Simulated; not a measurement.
# 1T-NiTe2 bilayer (AA) in a perpendicular field

What dipole does a perpendicular field induce in the 1T-NiTe2 bilayer (AA)? A positive field points along +c.

Calculated with an electronic-structure code; plane-wave DFT, PBE-D3(BJ), built-in PAW, in the first sound run; inputs show where later runs differ.

Most raw output is cut from this account.

**1. The structure**

The cell holds 6 atoms: 4 Te and 2 Ni. Its edges and angles: a = 3.780 Å, b = 3.780 Å, c = 47.608 Å, α = 90.0°, β = 90.0°, γ = 120.0°. Regions: layer 1: 1T-NiTe2, 3 atoms (2 Te and 1 Ni); layer 2: 1T-NiTe2, 3 atoms (2 Te and 1 Ni). Vacuum lies along c.

Structure file:

```cif
data_structure
_symmetry_space_group_name_H-M 'P 1'
_symmetry_Int_Tables_number 1
_cell_length_a 3.7800
_cell_length_b 3.7800
_cell_length_c 47.6079
_cell_angle_alpha 90.000
_cell_angle_beta 90.000
_cell_angle_gamma 120.000
_cell_volume 589.11
loop_
_atom_site_label
_atom_site_type_symbol
_atom_site_fract_x
_atom_site_fract_y
_atom_site_fract_z
_atom_site_occupancy
Te1 Te 0.66667 0.33333 0.41275 1
Ni2 Ni 0.00000 0.00000 0.43904 1
Te3 Te 0.33333 0.66667 0.46534 1
Te4 Te 0.66667 0.33333 0.53466 1
Ni5 Ni 0.00000 0.00000 0.56096 1
Te6 Te 0.33333 0.66667 0.58725 1
```

**2. Relaxation**

The starting cell is a guess, so the in-plane lattice and the atoms are relaxed first, with the slab cut off from its images along the normal.

Input file input.yaml:

```yaml
crystal:
  lattice:
    - [3.78, 0.0, 0.0]
    - [-1.89, 3.2735760263, 0.0]
    - [0.0, 0.0, 47.6079233207]
  atoms:
    - { symbol: Te, position: [0.6666666667, 0.3333333333, 0.4127464218] }
    - { symbol: Ni, position: [0.0, 0.0, 0.4390441627] }
    - { symbol: Te, position: [0.3333333333, 0.6666666667, 0.4653419035] }
    - { symbol: Te, position: [0.6666666667, 0.3333333333, 0.5346580965] }
    - { symbol: Ni, position: [0.0, 0.0, 0.5609558373] }
    - { symbol: Te, position: [0.3333333333, 0.6666666667, 0.5872535782] }
  periodic: [true, true, false]
kpoints:
  mp_grid: { grid: [12, 12, 1] }
hamiltonian:
  xc: pbe
  dispersion: d3bj
scf:
  occupations: { method: fermi_dirac, width: 0.05 }
  convergence: { dr2_threshold: 1.0e-09 }
relax:
  f_tol: 0.004
  max_steps: 90
  cell: {}
output:
  write_potential: true
  write_density: true
  volumetric_format: npy
```

Started as:

```
$ dft run input.yaml --threads 4 --pin off --max-ram 6144MiB --backend cpu --events-out ev --progress --plain --runs-dir out
```

Wall time 98 s (4 threads of Arm Neoverse V1, shared host); peak memory 1.5 GiB; 6.4 min of CPU time.

Step by step:

```tsv
step	energy less that of the first step (eV)	largest force component (eV/Å)	volume (Å³)
1	0.0000	1.0705	589.11
2	-0.2437	0.2658	586.53
3	-0.3258	0.1569	582.40
4	-0.3345	0.0788	585.39
5	-0.3388	0.0494	592.35
6	-0.3394	0.0051	593.68
7	-0.3394	0.0015	593.76
8*	-0.3397	0.0015	593.76
```

Relaxation steps marked * repeat the geometry before them on a plane-wave basis chosen anew for their cell, so energy and pressure can jump there.

Forces are held to the 12 operations that the run works with; a distortion that breaks them can't arise in this run.

```tsv
cell as run	before	after	change
a (Å)	3.780	3.795	+0.4 %
b (Å)	3.780	3.795	+0.4 %
```

The atoms that moved most (Å, along periodic axes as changes of fractional coordinates times the final cell, across vacuum about the mean position):

```tsv
atom	dx	dy	dz	length
Te3	0.000	0.000	0.369	0.369
Te4	0.000	0.000	-0.369	0.369
Ni5	0.000	0.000	-0.310	0.310
Ni2	0.000	0.000	0.310	0.310
Te1	0.000	0.000	0.199	0.199
Te6	0.000	0.000	-0.199	0.199
```

The relaxed structure:

```xyz
6
Lattice="3.7949 0.0000 0.0000 -1.8975 3.2865 0.0000 0.0000 0.0000 47.6079" Properties=species:S:1:pos:R:3
Te    1.8975    1.0955   19.8491
Ni    0.0000    0.0000   21.2117
Te    0.0000    2.1910   22.5230
Te    1.8975    1.0955   25.0849
Ni    0.0000    0.0000   26.3962
Te    0.0000    2.1910   27.7589
```

Numbers from this step:

```yaml
energy_at_zero_smearing: -39602.7461 eV
```

The lattice constant a goes from 3.780 to 3.795 Å.

**3. Single point, field 0, start network**

A sawtooth potential applies the field, turning back in the middle of the vacuum. With the dipole correction the typed value is the field outside the slab. The induced dipole is small, so the SCF threshold is tight.

The cell differs from the one that the last finished run ended in (c 47.608 → 25.910 Å).

Input file input.yaml:

```yaml
crystal:
  lattice:
    - [3.7949016228, 0.0, 0.0]
    - [-1.8974508114, 3.2864812102, 0.0]
    - [0.0, 0.0, 25.9098038971]
  atoms:
    - { symbol: Te, position: [0.6666666667, 0.3333333333, 0.3473588621] }
    - { symbol: Ni, position: [0.0, 0.0, 0.399949536] }
    - { symbol: Te, position: [0.3333333333, 0.6666666667, 0.4505602727] }
    - { symbol: Te, position: [0.6666666667, 0.3333333333, 0.5494397273] }
    - { symbol: Ni, position: [0.0, 0.0, 0.600050464] }
    - { symbol: Te, position: [0.3333333333, 0.6666666667, 0.6526411379] }
kpoints:
  mp_grid: { grid: [12, 12, 1] }
  band_path:
    path: [[0, 0, 0], [0.5, 0, 0], [0.33333333, 0.33333333, 0], [0, 0, 0]]
    npoints: 16
hamiltonian:
  xc: pbe
  dispersion: d3bj
scf:
  occupations: { method: fermi_dirac, width: 0.02585 }
  convergence: { dr2_threshold: 1.0e-10 }
efield:
  axis: 3
  dipole_correction: true
  ramp_position: 0.97
  ramp_width: 0.06
  amplitude: 0
output:
  dos: { projected: true, e_range: [-6, 5] }
  bader: true
  write_potential: true
  write_density: true
  volumetric_format: npy
  elf: true
```

It took 37 s on 4 threads; peak memory 1.1 GiB; 2.4 min of CPU time.

Numbers from this step:

```
energy at zero smearing   : -39602.7486 eV
work function, upper face : 4.540 eV
dipole along the normal   : 5.94e-8 e·Å
```

Running mean over a fixed 2.7 Å (it still follows the layers) of the planar mean; the ramp of the sawtooth is left out. Table of electron's electrostatic potential energy less the Fermi level by z:

```tsv
z (Å)	electron's electrostatic potential energy less the Fermi level (eV)
3.5	4.54
4.0	4.54
4.5	4.54
5.0	4.53
5.5	4.52
6.0	4.45
6.5	4.19
7.0	3.28
7.5	2.16
8.0	1.24
8.5	-0.532
9.0	-2.75
9.5	-4.64
10.0	-5.25
10.5	-5.30
11.0	-5.17
11.5	-3.98
12.0	-2.29
12.5	-1.37
13.0	-1.05
13.5	-1.49
14.0	-2.55
14.5	-4.27
15.0	-5.25
15.5	-5.29
16.0	-5.22
16.5	-4.37
17.0	-2.34
17.5	-0.161
18.0	1.47
18.5	2.32
19.0	3.51
19.5	4.27
20.0	4.47
20.5	4.52
21.0	4.53
21.5	4.54
22.0	4.54
22.5	4.54
```

The density of states has structure finer than the step of the table below, so its rows give means over 0.25 eV, whole bins alone (the curve runs from -6 to 1.99 eV). Peaks (eV: height): -3.600: 16.7, -2.990: 12.7, -2.750: 13.3, -2.060: 41.7, -1.780: 23.7, -1.590: 13.1, 1.800: 15.9.

Density of states against energy, zero at the Fermi level; means over each step:

energy (eV), density of states (states/eV a cell) and a bar from the least value:
```
    -5.75        3.5 ###
    -5.50        3.6 ###
    -5.25        5.1 ######
    -5.00        2.3 
    -4.75        2.1 
    -4.50        2.8 #
    -4.25        6.7 #########
    -4.00        3.8 ###
    -3.75        6.3 ########
    -3.50       11.7 ##################
    -3.25        6.8 #########
    -3.00        6.7 #########
    -2.75        8.3 ############
    -2.50        8.6 ############
    -2.25        7.7 ###########
    -2.00       17.7 ##############################
    -1.75       10.7 #################
    -1.50        6.9 #########
    -1.25        5.1 ######
    -1.00        5.0 ######
    -0.75        3.1 ##
    -0.50        2.3 
    -0.25        2.3 #
     0.00        4.0 ####
     0.25        4.7 #####
     0.50        2.9 ##
     0.75        3.6 ###
     1.00        4.9 #####
     1.25        4.3 ####
     1.50        6.0 ########
     1.75        4.2 ####
```

Projected DOS per atom over height of the atomic layer and energy from the Fermi level. Layers: Te Ni Te Te Ni Te from below.

Ten even steps from '_' (0.2 states/eV) to '@' (5.5 states/eV), each cell a mean:
```
____________
..__....__..
..__....__..
..________..
..________..
..________..
____________
____________
............
..--____--..
..##____##..
__@@____@@__
..++____++..
..--____--..
..--____--..
..==....==..
..________..
..__....__..
____________
____....____
____....____
____....____
```
Columns: height of the atomic layer (Å) from 9 to 16.9 (not evenly spaced); rows upwards: energy from the Fermi level (eV) from -5.96 to 1.96.

The electronic bands at the labelled points (eV, zero at the Fermi level):

```tsv
point	band 47	band 48	band 49	band 50	band 51	band 52	band 53	band 54
Γ	0.03	0.42	0.42	1.19	1.36	1.36	1.71	1.71
halfway	-1.16	-1.12	-0.71	-0.17	-0.01	1.06	1.42	1.80
M	-2.06	-1.98	-1.96	-1.08	0.38	0.86	1.18	1.74
halfway	-1.94	-1.77	-1.61	-1.28	0.22	0.43	0.86	1.53
K	-1.77	-1.77	-1.55	-1.55	-0.10	-0.10	1.30	1.30
halfway	-1.34	-1.30	-0.94	-0.40	0.45	0.64	0.84	1.76
Γ	0.03	0.42	0.42	1.19	1.36	1.36	1.71	1.71
```

ELF in the ca plane at fractional y = 0.000, with atoms of Ni within 0.2 Å of it. It is the smooth field of the valence electrons, not physical close to the nuclei.

Values, 6 rows by 16 columns, each cell a mean:
```
0.00 0.00 0.00 0.00 0.00 0.01 0.08 0.22 0.32 0.27 0.20 0.05 0.20 0.27 0.32 0.22
0.00 0.00 0.00 0.00 0.01 0.09 0.37 0.50 0.28 0.33 0.46 0.18 0.46 0.33 0.28 0.50
0.00 0.00 0.00 0.00 0.02 0.24 0.63 0.54 0.38 0.43 0.54 0.35 0.54 0.43 0.38 0.54
0.00 0.00 0.00 0.00 0.02 0.20 0.58 0.56 0.37 0.43 0.54 0.31 0.54 0.43 0.37 0.56
0.00 0.00 0.00 0.00 0.00 0.05 0.24 0.41 0.24 0.27 0.37 0.13 0.37 0.27 0.24 0.41
0.00 0.00 0.00 0.00 0.00 0.01 0.05 0.18 0.40 0.31 0.16 0.03 0.16 0.31 0.40 0.18
```
Columns run along c (16.0 Å, from fractional 0.06 to 0.68 of the cell), rows up along a (3.8 Å). Atoms in or near the plane, at fractional coordinates: Ni at (0.40, 0.00), Ni at (0.60, 0.00).

Valence density in the ca plane at fractional y = 0.000, with atoms of Ni within 0.2 Å of it. It is the smooth field of the valence electrons, not physical close to the nuclei.

Ten steps, logarithmic in the rise over the least value, from '0' (0 e/Å³) to '9' (45 e/Å³), each cell a mean:
```
00000000000000000000013787310000000025874100
00000000000000000000001343100000000012432100
00000000000000000000011111110000000011111100
00000000000000000000111000111000001110001111
00000000000000000001111000111100011110001111
00000000000000000001111000111100001110001111
00000000000000000000111111111000000111111110
00000000000000000000001222100000000011221100
00000000000000000000002565200000000014663100
00000000000000000000013898310000000026985100
```
Columns run along c (16.0 Å, from fractional 0.06 to 0.68 of the cell), rows up along a (3.8 Å). Atoms in or near the plane, at fractional coordinates: Ni at (0.40, 0.00), Ni at (0.60, 0.00).

Electrostatic potential energy in the ca plane at fractional y = 0.000, with atoms of Ni within 0.2 Å of it. With pseudopotentials it is smooth inside the atoms' cores, unlike the true potential.

Ten even steps from '0' (-46 eV) to '9' (7 eV), each cell a mean:
```
99999999999999999999984000489999999960003899
99999999999999999999997424799999999985237899
99999999999999999999988888888999999888888889
99999999999999999998888999888899988889998888
99999999999999999988778999877889987788998777
99999999999999999998778999877899987788998878
99999999999999999998888988888899998888898888
99999999999999999999998667899999999987668999
99999999999999999999996101699999999972004899
99999999999999999999983000389999999950002799
```
Columns run along c (16.0 Å, from fractional 0.06 to 0.68 of the cell; values clipped at the 3rd and 97th percentile), rows up along a (3.8 Å). Atoms in or near the plane, at fractional coordinates: Ni at (0.40, 0.00), Ni at (0.60, 0.00).

The work function of the upper face is 4.54 eV.

**4. Single point, field 0.1 V/Å**

Edit input.yaml of step 3 so:

```diff
@@ -26,8 +26,6 @@
   dipole_correction: true
-  ramp_position: 0.97
-  ramp_width: 0.06
-  amplitude: 0
+  ramp_position: 0.9645
+  ramp_width: 0.071
+  amplitude: 0.1
 output:
-  dos: { projected: true, e_range: [-6, 5] }
-  bader: true
   write_potential: true
@@ -35,2 +33 @@
   volumetric_format: npy
-  elf: true
```

Elapsed: 30 s, on 4 threads; peak memory 0.98 GiB; 1.9 min of CPU time.

The dipole is 0.0743 e·Å.

**5. Atoms held, field -0.1 V/Å**

Edit input.yaml of step 4 so:

```diff
@@ -28,3 +28,3 @@
   ramp_width: 0.071
-  amplitude: 0.1
+  amplitude: -0.1
 output:
```

It took 30 s on 4 threads; peak memory 0.97 GiB; 1.9 min of CPU time.

The dipole is -0.0743 e·Å.

**6. Single point, field 0.5 V/Å**

Edit input.yaml of step 5 so:

```diff
@@ -26,5 +26,5 @@
   dipole_correction: true
-  ramp_position: 0.9645
-  ramp_width: 0.071
-  amplitude: -0.1
+  ramp_position: 0.9014
+  ramp_width: 0.1971
+  amplitude: 0.5
 output:
```

Elapsed: 31 s, on 4 threads; peak memory 0.97 GiB; 2.1 min of CPU time.

The dipole is 0.372 e·Å.

**7. Atoms held, field -0.3 V/Å**

Edit input.yaml of step 6 so:

```diff
@@ -26,6 +26,8 @@
   dipole_correction: true
-  ramp_position: 0.9014
-  ramp_width: 0.1971
-  amplitude: 0.5
+  ramp_position: 0.9617
+  ramp_width: 0.0766
+  amplitude: -0.3
 output:
+  dos: { projected: true, e_range: [-6, 5] }
+  bader: true
   write_potential: true
@@ -33 +35,2 @@
   volumetric_format: npy
+  elf: true
```

Elapsed: 41 s, on 4 threads; peak memory 1.1 GiB; 2.7 min of CPU time.

The dipole is -0.223 e·Å.

**8. Response, atoms held**

This step: plane-wave DFT, PBE-D3(BJ), built-in PAW; response to a field along the normal, atoms held.

The dipoles give the slope, and the difference of two potentials shows where the field is screened.

Numbers from this step:

```yaml
equivalent_conductor_thickness_p_eps_0ae: 10.78 Å
distance_between_the_outer_atoms: 7.910 Å
```

The dipole of the cell by applied field:

```tsv
applied field (V/Å)	dipole of the cell (e·Å)
-0.300	-0.223
-0.100	-0.0743
0.000	0
0.100	0.0743
0.500	0.372
```

Local field over the applied field, running mean. From the potentials at -0.1 and 0.1 V/Å; running mean over 2.5 Å. Table of local field over applied field by z:

```tsv
z (Å)	local field over applied field
4.5	0.995
5.0	0.987
5.5	0.969
6.0	0.926
6.5	0.840
7.0	0.699
7.5	0.526
8.0	0.353
8.5	0.196
9.0	0.0827
9.5	0.0263
10.0	0.00752
10.5	0.00102
11.0	0.00139
11.5	0.00435
12.0	0.00548
12.5	0.00593
13.0	0.00638
13.5	0.00580
14.0	0.00540
14.5	0.00399
15.0	8.7e-4
15.5	0.00166
16.0	0.00966
16.5	0.0330
17.0	0.0985
17.5	0.223
18.0	0.383
18.5	0.558
19.0	0.728
19.5	0.859
20.0	0.937
20.5	0.973
21.0	0.989
21.5	0.996
```

(Part 1 of 2 ends here.)

[Logs are printed without paths, hosts, clocks, repeated set-up lines and the standing remarks that a program may print on its own settings, such as how far it seeks lower states.]

[Hosts, paths, dates, database ids (printed as entryN), source tags and the programs' standing remarks are cut or masked in the printed files.]

[Maps of the electrostatic potential energy from the program leave out the sawtooth potential of an applied field or a dipole correction, so their vacuum need not be flat; planar profiles and work functions include it.]

[The density of states shown here was stored with 400 of the rows of the run's finer table, so its peaks can read low, often by over a quarter, or be missed, and its means over a window can be off by a tenth or more.]
